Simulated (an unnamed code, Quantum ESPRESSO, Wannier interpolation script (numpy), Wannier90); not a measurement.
**free-standing triangular Re monolayer, spacing 3.288 A: anomalous Hall and Nernst conductivities from Wannier functions**

Wanted: a Wannier model of free-standing triangular Re monolayer, spacing 3.288 A with spin–orbit coupling, checked against the run, and its Hall response.

Calculated with the unnamed code; PBE, plane waves, spinors with spin–orbit coupling; Wannier interpolation.

### Step 1. The structure

The cell holds 1 atom: 1 Re. Its edges and angles: a = 3.288 Å, b = 3.288 Å, c = 14.000 Å, α = 90.0°, β = 90.0°, γ = 120.0°. model lattice. Vacuum lies along c.

 

### Step 2. SCF on spinors

Without spin–orbit coupling the anomalous Hall conductivity of a collinear magnet vanishes, so the run uses two-component states. It also sets the energy scale for the windows of the Wannier step. With the coupling on, the direction of the moments lowers the symmetry and decides which components may be finite. A path through the zone is solved too, as a test for the model.

Starting order: parallel moments, majority spin along (0.00, 0.00, 1.00).

Input file input.yaml:

```yaml
crystal:
  lattice:
    - [3.288, 0.0, 0.0]
    - [-1.644, 2.847492, 0.0]
    - [0.0, 0.0, 14.0]
  atoms:
    - { symbol: Re, position: [0.0, 0.0, 0.5], spin: 1.0, spin_axis: [0.0, 0.0, 1.0] }
kpoints:
  mp_grid: { grid: [7, 7, 1] }
  band_path:
    path:
      - [0.0, 0.0, 0.0]
      - [0.4999999689, 4.15e-08, 0.0]
      - [0.3333333126, 0.3333333955, 0.0]
      - [0.0, 0.0, 0.0]
    npoints: 15
scf:
  occupations: { method: fermi_dirac, width: 0.05 }
  n_extra_bands: 13
  max_iter: 120
hamiltonian:
  xc: pbe
  pseudopotentials: { kind: nc_fr }
magnetization:
  noncollinear: true
  spin_orbit: true
basis:
  ecutwfc: 780.0
output:
  write_bands: true
  eigenvalues: true
checkpoint:
  write: ck
```

Run with:

```
$ dft run input.yaml --threads 2 --pin off --max-ram 6144MiB --backend cpu --events-out ev --progress --plain --runs-dir out
```

Numbers of over 12 decimals in the logs are rounded to 6 here.

What it wrote:

```text
Warning: basis.ecutwfc = 780 eV is below the records' recommended 979.609905 eV, and the density's cutoff is lower with it unless basis.ecutrho_ratio is high enough to keep the records' density cutoff: compare with a run at a higher cutoff
scf.n_extra_bands = 13 over 15 filled bands (N_el = 15.0): the run solves 28 bands
Engine: dft, aarch64-unknown-linux-gnu
Pseudopotentials: kind: nc_fr
Pseudopotential: Re, nc_fr, valence charge 15, recommended cutoff 979.609905 eV (normal), Re.nc_fr.paw (PseudoDojo's, or run here from an input of PseudoDojo's: the run reads no file of this project's for it)
Functional definition: PBE
  parameter kappa = 0.804
  parameter beta = 0.066725
  exchange = pbe_x(kappa = kappa, mu = beta*pi^2/3)
  correlation = pbe_c(beta = beta)
Crystal: 1 atoms, lattice volume = 131.076 Å³
Basis set: ecut = 780 eV, 6537 PW (Γ)
Bands: 28, of which v1, the nominal top of the filled ones, is band 15 counted from 1 (14 counted from 0)
Symmetry: 12 space group operations + 12 with time reversal
Magnetic group: BNS 191.240 (UNI 1470), of the structure as read, at distance tolerance 5.1e-5 Å
k-points: 8 of 49 (time reversal used)
Projection manifold: j_resolved (fully-relativistic pseudo-atomic orbitals)
Non-local potential: Re, projectors of the file, l = 0: 2, l = 1: 4, l = 2: 4, l = 3: 4
Initial density: superposition of atomic densities (neutral atoms: chi_scale 0, normalization atom)
Starting moments: Σ|m| = 1 μB on 1 of 1 site
Initial wavefunctions: pseudopotential atomic-orbital guess
Functional: x = pbe(κ = 0.804, μ = 0.219515), c = pbe(β = 0.066725)
iter 1 solved again at ethr=1.51e-3 eV; its pass at ethr=3.10e-3 eV (dr2=2.26e-1 eV) is discarded
SCF iter   1: F=—  HF=-2360.605911 eV  |F-HF|=—  |Δ(HF+E_count)|=         —  Δρ=2.15e-2  dr2=2.66e-1  dr2_m=1.39e-1  ethr=1.51e-3  |M|=9.77e-1 ∫|m|=9.79e-1 μB  |m|>n=1.3e-1 m-floor=1.3e-1 τ_xc=0.0e0 mc-row=1.3e-1  β_m=0.30  ⟨swp⟩=1.8  Hψ=1791  notcnv=0
preconditioner: auto → none  [metal: Δε(μ)=0.063 eV  Ē_g=5.909 eV  σ=0.050 eV  W_gap=0.28  n_scr=8 (ndim 8)  ℏωp=8.6 eV  f_vac=0.662  D(μ)=5.19/eV (n_scr^D=52)  sad-step TF]
SCF iter   2: F=—  HF=-2360.622450 eV  |F-HF|=—  |Δ(HF+E_count)|=   1.65e-2  Δρ=1.69e-2  dr2=1.26e-1  dr2_m=8.65e-2  ethr=1.51e-3  |M|=1.09e0 ∫|m|=1.09e0 μB  |m|>n=4.7e-2 m-floor=4.8e-2 τ_xc=1.7e-3 mc-row=4.8e-2  β_m=1.00  ⟨swp⟩=1.0  Hψ=224  notcnv=0
SCF iter   3: F=—  HF=-2360.725335 eV  |F-HF|=—  |Δ(HF+E_count)|=   1.03e-1  Δρ=1.10e-2  dr2=1.92e-2  dr2_m=3.96e-2  ethr=8.39e-4  |M|=1.40e0 ∫|m|=1.42e0 μB  |m|>n=1.7e-5 m-floor=1.7e-5 τ_xc=5.6e-3 mc-row=1.7e-5 uncertified=730  β_m=1.00  ⟨swp⟩=3.6  Hψ=462  notcnv=0  defer=2
SCF iter   4: F=—  HF=-2360.786214 eV  |F-HF|=—  |Δ(HF+E_count)|=   6.09e-2  Δρ=6.59e-3  dr2=2.37e-3  dr2_m=1.51e-2  ethr=1.28e-4  |M|=1.61e0 ∫|m|=1.63e0 μB  |m|>n=7.2e-4 m-floor=7.2e-4 τ_xc=1.5e-2 mc-row=7.2e-4 uncertified=6294  β_m=1.00  ⟨swp⟩=3.0  Hψ=480  notcnv=0  defer=32
SCF iter   5: F=—  HF=-2360.804958 eV  |F-HF|=—  |Δ(HF+E_count)|=   1.87e-2  Δρ=4.22e-3  dr2=1.72e-3  dr2_m=6.31e-3  ethr=1.58e-5  |M|=1.75e0 ∫|m|=1.76e0 μB  |m|>n=0.0e0 m-floor=0.0e0 τ_xc=2.4e-2 mc-row=0.0e0 uncertified=19614  β_m=1.00  ⟨swp⟩=2.1  Hψ=385  notcnv=0  defer=32
SCF iter   6: F=—  HF=-2360.812530 eV  |F-HF|=—  |Δ(HF+E_count)|=   7.57e-3  Δρ=2.78e-3  dr2=6.18e-4  dr2_m=2.90e-3  ethr=1.15e-5  |M|=1.84e0 ∫|m|=1.85e0 μB  |m|>n=2.8e-1 m-floor=2.8e-1 τ_xc=3.1e-2 mc-row=2.8e-1 uncertified=1108  β_m=0.30  ⟨swp⟩=2.4  Hψ=401  notcnv=0  defer=32
Mixer restart at iter 6: flushing history
spin-set hold released at iteration 6 (site moments contracting): the magnetisation degrees of freedom join the quasi-Newton model from the next iteration; the mixer history was flushed
SCF iter   7: F=—  HF=-2360.813994 eV  |F-HF|=—  |Δ(HF+E_count)|=   1.46e-3  Δρ=2.79e-3  dr2=6.53e-5  dr2_m=2.75e-3  ethr=4.12e-6  |M|=1.86e0 ∫|m|=1.88e0 μB  |m|>n=2.4e-1 m-floor=2.4e-1 τ_xc=3.6e-2 mc-row=2.4e-1 uncertified=1906  β_m=0.65  ⟨swp⟩=2.4  Hψ=274  notcnv=0  defer=32
SCF iter   8: F=—  HF=-2360.817154 eV  |F-HF|=—  |Δ(HF+E_count)|=   3.16e-3  Δρ=2.40e-3  dr2=6.41e-5  dr2_m=1.89e-3  ethr=4.36e-7  |M|=1.91e0 ∫|m|=1.92e0 μB  |m|>n=7.3e-2 m-floor=7.4e-2 τ_xc=4.5e-2 mc-row=7.4e-2 uncertified=6870  β_m=0.28  ⟨swp⟩=4.0  Hψ=473  notcnv=0  defer=32
[...]
SCF iter  11: F=—  HF=-2360.826609 eV  |F-HF|=—  |Δ(HF+E_count)|=   4.17e-3  Δρ=1.33e-3  dr2=1.18e-4  dr2_m=6.24e-4  ethr=1.27e-7  |M|=2.26e0 ∫|m|=2.28e0 μB  |m|>n=0.0e0 m-floor=0.0e0 τ_xc=6.6e-2 mc-row=0.0e0 uncertified=4174  β_m=0.48  ⟨swp⟩=4.0  Hψ=615  notcnv=0  defer=28
SCF iter  12: F=-2360.830274 eV  HF=-2360.830340 eV  |F-HF|=6.61e-5  |Δ(HF+E_count)|=   3.73e-3  Δρ=4.79e-4  dr2=2.62e-4  dr2_m=1.13e-4  ethr=1.27e-7  |M|=2.49e0 ∫|m|=2.50e0 μB  |m|>n=0.0e0 m-floor=0.0e0 τ_xc=5.2e-2 mc-row=0.0e0 uncertified=104  β_m=0.73  ⟨swp⟩=4.5  Hψ=668  notcnv=0  defer=28
SCF iter  13: F=-2360.827554 eV  HF=-2360.827317 eV  |F-HF|=2.37e-4  |Δ(HF+E_count)|=   3.02e-3  Δρ=1.57e-3  dr2=3.91e-4  dr2_m=7.43e-4  ethr=1.27e-7  |M|=2.29e0 ∫|m|=2.30e0 μB  |m|>n=0.0e0 m-floor=0.0e0 τ_xc=5.6e-2 mc-row=0.0e0 uncertified=78  β_m=0.73  ⟨swp⟩=4.2  Hψ=644  notcnv=0  defer=28  recentre
SCF iter  14: F=-2360.830336 eV  HF=-2360.830320 eV  |F-HF|=1.64e-5  |Δ(HF+E_count)|=   3.00e-3  Δρ=4.04e-4  dr2=2.88e-5  dr2_m=5.15e-5  ethr=1.27e-7  |M|=2.52e0 ∫|m|=2.54e0 μB  |m|>n=0.0e0 m-floor=0.0e0 τ_xc=4.6e-2 mc-row=0.0e0 uncertified=182  β_m=0.86  ⟨swp⟩=5.2  Hψ=636  notcnv=0  defer=28
SCF iter  15: F=-2360.830266 eV  HF=-2360.830240 eV  |F-HF|=2.63e-5  |Δ(HF+E_count)|=   7.96e-5  Δρ=5.14e-4  dr2=4.03e-5  dr2_m=7.94e-5  ethr=1.27e-7  |M|=2.46e0 ∫|m|=2.47e0 μB  |m|>n=0.0e0 m-floor=0.0e0 τ_xc=4.8e-2 mc-row=0.0e0 uncertified=126  β_m=0.86  ⟨swp⟩=3.5  Hψ=515  notcnv=0  defer=28  recentre
SCF iter  16: F=-2360.830382 eV  HF=-2360.830375 eV  |F-HF|=7.19e-6  |Δ(HF+E_count)|=   1.35e-4  Δρ=2.38e-4  dr2=7.11e-6  dr2_m=1.71e-5  ethr=1.27e-7  |M|=2.51e0 ∫|m|=2.53e0 μB  |m|>n=0.0e0 m-floor=0.0e0 τ_xc=4.5e-2 mc-row=0.0e0 uncertified=150  β_m=0.67  ⟨swp⟩=3.4  Hψ=468  notcnv=0  defer=28
SCF iter  17: F=-2360.830412 eV  HF=-2360.830412 eV  |F-HF|=6.86e-8  |Δ(HF+E_count)|=   3.72e-5  Δρ=1.61e-5  dr2=2.07e-7  dr2_m=1.00e-7  ethr=4.74e-8  |M|=2.50e0 ∫|m|=2.51e0 μB  |m|>n=0.0e0 m-floor=0.0e0 τ_xc=4.6e-2 mc-row=0.0e0 uncertified=208  β_m=0.55  ⟨swp⟩=3.9  Hψ=427  notcnv=0  defer=28
SCF iter  18: F=-2360.830412 eV  HF=-2360.830412 eV  |F-HF|=9.79e-9  |Δ(HF+E_count)|=   1.47e-7  Δρ=5.82e-6  dr2=7.35e-9  dr2_m=1.70e-8  ethr=6.67e-10  |M|=2.50e0 ∫|m|=2.51e0 μB  |m|>n=0.0e0 m-floor=0.0e0 τ_xc=4.7e-2 mc-row=0.0e0 uncertified=118  β_m=0.78  ⟨swp⟩=13.1  Hψ=1203  notcnv=0
SCF iter  19: F=-2360.830412 eV  HF=-2360.830412 eV  |F-HF|=3.66e-9  |Δ(HF+E_count)|=   6.33e-9  Δρ=5.42e-6  dr2=5.47e-9  dr2_m=9.82e-9  ethr=4.90e-11  |M|=2.50e0 ∫|m|=2.51e0 μB  |m|>n=0.0e0 m-floor=0.0e0 τ_xc=4.7e-2 mc-row=0.0e0 uncertified=110  β_m=0.89  ⟨swp⟩=5.9  Hψ=714  notcnv=0
SCF iter  20: F=-2360.830412 eV  HF=-2360.830412 eV  |F-HF|=6.55e-10  |Δ(HF+E_count)|=   1.71e-8  Δρ=2.25e-6  dr2=1.16e-9  dr2_m=1.77e-9  ethr=3.65e-11  |M|=2.50e0 ∫|m|=2.51e0 μB  |m|>n=0.0e0 m-floor=0.0e0 τ_xc=4.7e-2 mc-row=0.0e0 uncertified=126  ⟨swp⟩=4.6  Hψ=639  notcnv=0
at 1 of the mixer's solves, the last at iteration 11, it left a direction of its history that read negative out of its fit and stepped the other way along it
SCF 1 converged in 20 iterations: F = -2360.830412 eV  dr2 = 1.16e-9
NSCF: frozen V_eff on 46 k-points
SCF converged after 20 iterations
Magnetization: |M| = 2.4964 μB,  M = (-0.0000, +0.0000, +2.4964) μB
Absolute magnetization: 2.5086 μB (∫|m|)
  site 0: m = (+0.0000, -0.0000, +2.1392) μB, |m| = 2.1392 μB  (R = 1.36 Å)
Free energy (F): -2360.830412 eV
Harris-Foulkes:  -2360.830412 eV  (|F-HF|=6.55e-10)
Internal energy: -2360.810109 eV  (E = F + TS)
E sigma→0 (E₀):  -2360.820261 eV
Entropy (-TS):   -0.020303 eV (-20.303 meV/atom)
Fermi energy:    -1.364777 eV
--- Per-component energies (eV) ---
  E_band       = -442.433957
  E_kinetic    = 643.665707
  E_local      = -5348.510515  (includes V_loc(G=0)·N_el)
  E_nonlocal   = 98.758022
  E_hartree    = 2250.545249
  E_xc         = -466.049111
  E_vxc        = -337.438915  (∫ρ·V_xc dr)
  E_ewald      = 460.780537
  E_smearing   = -0.020303  (= −TS)
  E_closure    = 0.000000  (closes the sum)
  Σ components = -2360.830412   (vs F -2360.830412, Δ=0.00e0)
--- Band table (eV; the first three rows and the last of 8) ---
  k-point 0: bands = [... 11 lower, -2.5871, -1.8339, -1.8043, -1.7652, -0.9299, -0.9114, -0.7031, -0.4878, ... 9 higher]
  k-point 1: bands = [... 11 lower, -2.6221, -2.2238, -1.8527, -1.6839, -1.2786, -0.7672, -0.6097, -0.4764, ... 9 higher]
  k-point 2: bands = [... 11 lower, -2.8426, -2.4767, -1.9266, -1.5012, -1.2458, -0.8771, -0.2692, 0.1033, ... 9 higher]
  k-point 7: bands = [... 11 lower, -2.5013, -2.3717, -2.0791, -1.7695, -1.2850, -0.5630, 0.1983, 1.6352, ... 9 higher]
```

The job ended after 38 s (2 threads of Arm Neoverse V2, shared host; peak memory 0.71 GiB; 75 s of CPU time).

This step gave:

* Fermi energy: -1.365 eV
* magnetization: 2.496 μB

Spin moment about the atom, smooth weight 0.5 Å wide by atom:

```
atom  x (μB)  y (μB)  z (μB)  size
 Re1    0.00    0.00    1.59  1.59
```

The run ends ferromagnetic, in the typed pattern.

The cutoff lies under the one recommended for these potentials, to save time; total energies need not be converged at it.

### Step 3. Wannier functions

The dense sums are done on a tight-binding model made from this coarse mesh. The frozen window covers the Fermi energy, where the model has to be best; the outer window reaches high to give the trial orbitals states to project on.

Trial orbitals: Re 6s, Re 6p and Re 5d (18 spinor functions). The windows are counted from the Fermi energy of the run before: outer to 38.0 eV above it, frozen to 3.0 eV.

input.yaml, the sections that differ from step 2:

```yaml
kpoints:
  mp_grid: { grid: [7, 7, 1] }
checkpoint:
  read: ck
  post_process_only: true
output:
  wannier:
    kmesh: [5, 5, 1]
    projections:
      - { species: Re, l: s, shell: 6 }
      - { species: Re, l: p, shell: 6 }
      - { species: Re, l: d, shell: 5 }
    seedname: w
    disentanglement:
      window: [-6.49, 36.64]
      frozen_window: [-6.49, 1.64]
      conv_tol: 1.0e-07
      mix: 1.0
    minimise: true
    conv_tol: 1.0e-05
    max_iter: 1500
    write_tb: true
    ahc: { kmesh: [15, 15, 1], sigma_tolerance_s_per_cm: 50.0 }
# crystal, scf, hamiltonian, magnetization, basis: as in step 2
```

What it wrote:

```text
[...]
Re: the file doesn't list 6p, so it is added from the neutral free atom
[...]
Crystal: 1 atoms, lattice volume = 131.076 Å³
Basis set: ecut = 780 eV, 6537 PW (Γ)
Bands: 28, of which v1, the nominal top of the filled ones, is band 15 counted from 1 (14 counted from 0)
Symmetry: 12 space group operations + 12 with time reversal
[...]
k-points: 8 of 49 (time reversal used)
Projection manifold: j_resolved (fully-relativistic pseudo-atomic orbitals)
[...]
Stability of the state it starts from, as read at its close in the noncollinear treatment: not read negative (Ritz values of 1 − χ₀K, real part plus size of imaginary part, from 0.16 to 0.24, by its mixing steps under the symmetry group of the SCF that read it)
Starting moments: Σ|m| = 1 μB on 1 of 1 site; this step starts from the density that it was given
[...]
NSCF: frozen V_eff on 8 k-points
SCF 1: post-processed at a frozen density
[...]
WARN: eigensolver did not converge (k=2): 1 band(s) unlocked after 2 eigensolves, warm-restarted (20 sweeps on the last) at ethr=1.65e-12 eV (storage-precision floor; scheduled 1.00e-12 eV) (lowest unlocked band 27, counted from 0; max residual 6.61e-6 eV among the unlocked bands, 6.61e-6 eV over every band; other slots of this pass that fall short are told together in one closing line; warning suppressed until the next SCF loop or pass starts)
WARN: eigensolver did not converge in 3 slots of this pass, the one above among them; of largest residual over every band (k=5): 1 band(s) unlocked (lowest unlocked band 27, counted from 0; max residual 7.11e-4 eV among the unlocked bands, 7.11e-4 eV over every band); of lowest unlocked band (k=2): band 27
the Wannier pass solved 7 of the 25 points of its mesh, and has the states at the others by symmetry: states obtained by the crystal's operations at points that were solved too leave a residual of 2.28e-13 eV (read by the count's bands and the next), within 1.11e-5 eV
[...]
post-processed at a frozen density (a non-self-consistent diagonalisation pass)
Frozen density: held to its close (this run's Kohn–Sham map moves it by 1.008 times the closing residual that it is held to, a close tighter than 2.5e-8 e/Å³ being held as that figure; up to 4 times is held)
Magnetization: |M| = 2.4964 μB,  M = (+0.0000, +0.0000, +2.4964) μB
Absolute magnetization: 2.5086 μB (∫|m|)
  site 0: m = (+0.0000, -0.0000, +2.1392) μB, |m| = 2.1392 μB  (R = 1.36 Å)
Free energy (F): -2360.830412 eV
[...]
Internal energy: -2360.810109 eV  (E = F + TS)
E sigma→0 (E₀):  -2360.820261 eV
Entropy (-TS):   -0.020303 eV (-20.303 meV/atom)
Fermi energy:    -1.364777 eV
[...]
--- Band table (eV; the first three rows and the last of 8) ---
  k-point 0: bands = [... 11 lower, -2.5871, -1.8339, -1.8043, -1.7652, -0.9299, -0.9114, -0.7031, -0.4878, ... 9 higher]
  k-point 1: bands = [... 11 lower, -2.6221, -2.2238, -1.8527, -1.6839, -1.2786, -0.7672, -0.6097, -0.4764, ... 9 higher]
  k-point 2: bands = [... 11 lower, -2.8426, -2.4767, -1.9266, -1.5012, -1.2458, -0.8771, -0.2692, 0.1033, ... 9 higher]
  k-point 7: bands = [... 11 lower, -2.5013, -2.3717, -2.0791, -1.7695, -1.2850, -0.5630, 0.1983, 1.6352, ... 9 higher]
Wannier search: line search 1 of at most 1500: gauge-dependent spread (as the search counts it) 13.0335131 Å², largest recent change 2.7e0 Å² and fall left 6.2e-2 Å² against conv_tol 1.0e-5 Å², 0 stops escaped
WARN: <dir> by an estimate from the overlaps, the levels of the selected subspace lie 0.031 eV from the frozen bands on average, midway between mesh points. Up to 0.02 eV counts as a good interpolation. More projections, another frozen window or a finer output.wannier.kmesh can bring them closer
WARN: <dir> 12 periodic images of 12 elements of H(R) lie 4.88e-4 to 1.95e-3 Å beyond their element's nearest image, near the 9.77e-4 Å window within which an element is shared among its images; whether they share it moves the interpolated H(k) by 1.9e-2 eV (Frobenius norm, root mean square over the Brillouin zone); at the model's own mesh points H(k) does not change
```

The job ended after 3.5 min (2 threads; peak memory 1.8 GiB).

This step gave:

```
gauge-invariant spread                         : 18.50 Å²
total spread                                   : 23.60 Å²
line searches of the spread                    : 74
subspace iterations                            : 60
mean miss of frozen states between mesh points : 0.03073 eV
```

w.ahc.toml

```text
mesh = [15, 15, 1]
sigma_tolerance_s_per_cm = 50.0
# the errors of sigma are of its sum over the zone: they say nothing of the Wannier model that is summed
dis_n_iter = 60
dis_converged = true
minimise_n_iter = 74
minimise_converged = true
minimise_end = "settled"
b_vectors_match_mmn = true
fermi_source = "both-meshes"

[[fermi]]
fermi_ev = -1.3534
sigma_source = "wannier-interpolation"
sigma_s_per_cm = [0.3010, -0.4303, -471.1405]

[fermi.scan]
fermi_ev = -1.3534
bz_sum = "stratified"
sigma_s_per_cm = [0.3010, -0.4303, -471.1405]
sigma_error_s_per_cm = [0.6671, 0.3580, 4.4510]
stratified_sigma_s_per_cm = [0.3010, -0.4303, -471.1405]
stratified_standard_error_s_per_cm = [0.6671, 0.3580, 4.4510]
near_crossing_error_s_per_cm = 11.9150
filled_states_min_max = [6, 8]
cells_refined = 0

[fermi.scan.terms_ang2]
omega_bar = [0.0000, -0.0000, 0.0169]
d_a = [-0.0016, 0.0023, 0.1198]
d_d = [0.0000, 0.0000, 2.4001]
```

The run warns that some states missed the solver's threshold; the test on the path below shows whether that reached the model.

(Continued in part 2 of 3.)

[Logs and program files are shortened in this print: banners, set-up blocks, solver, clock and traceback lines can be left out without a mark of their own.]

[Logs are printed without paths, hosts, clocks, repeated set-up lines and the standing remarks that a program may print on its own settings, such as how far it seeks lower states.]

[Hosts, paths, dates, database ids (printed as entryN), source tags and the programs' standing remarks are cut or masked in the printed files.]

[Where a cell is said to come from a database of computed structures, the database is the Materials Project.]

[Lattice constants of own cells that a recipe calls measured were typed without a cited source.]

[This study's Quantum ESPRESSO runs used version 7.5.]
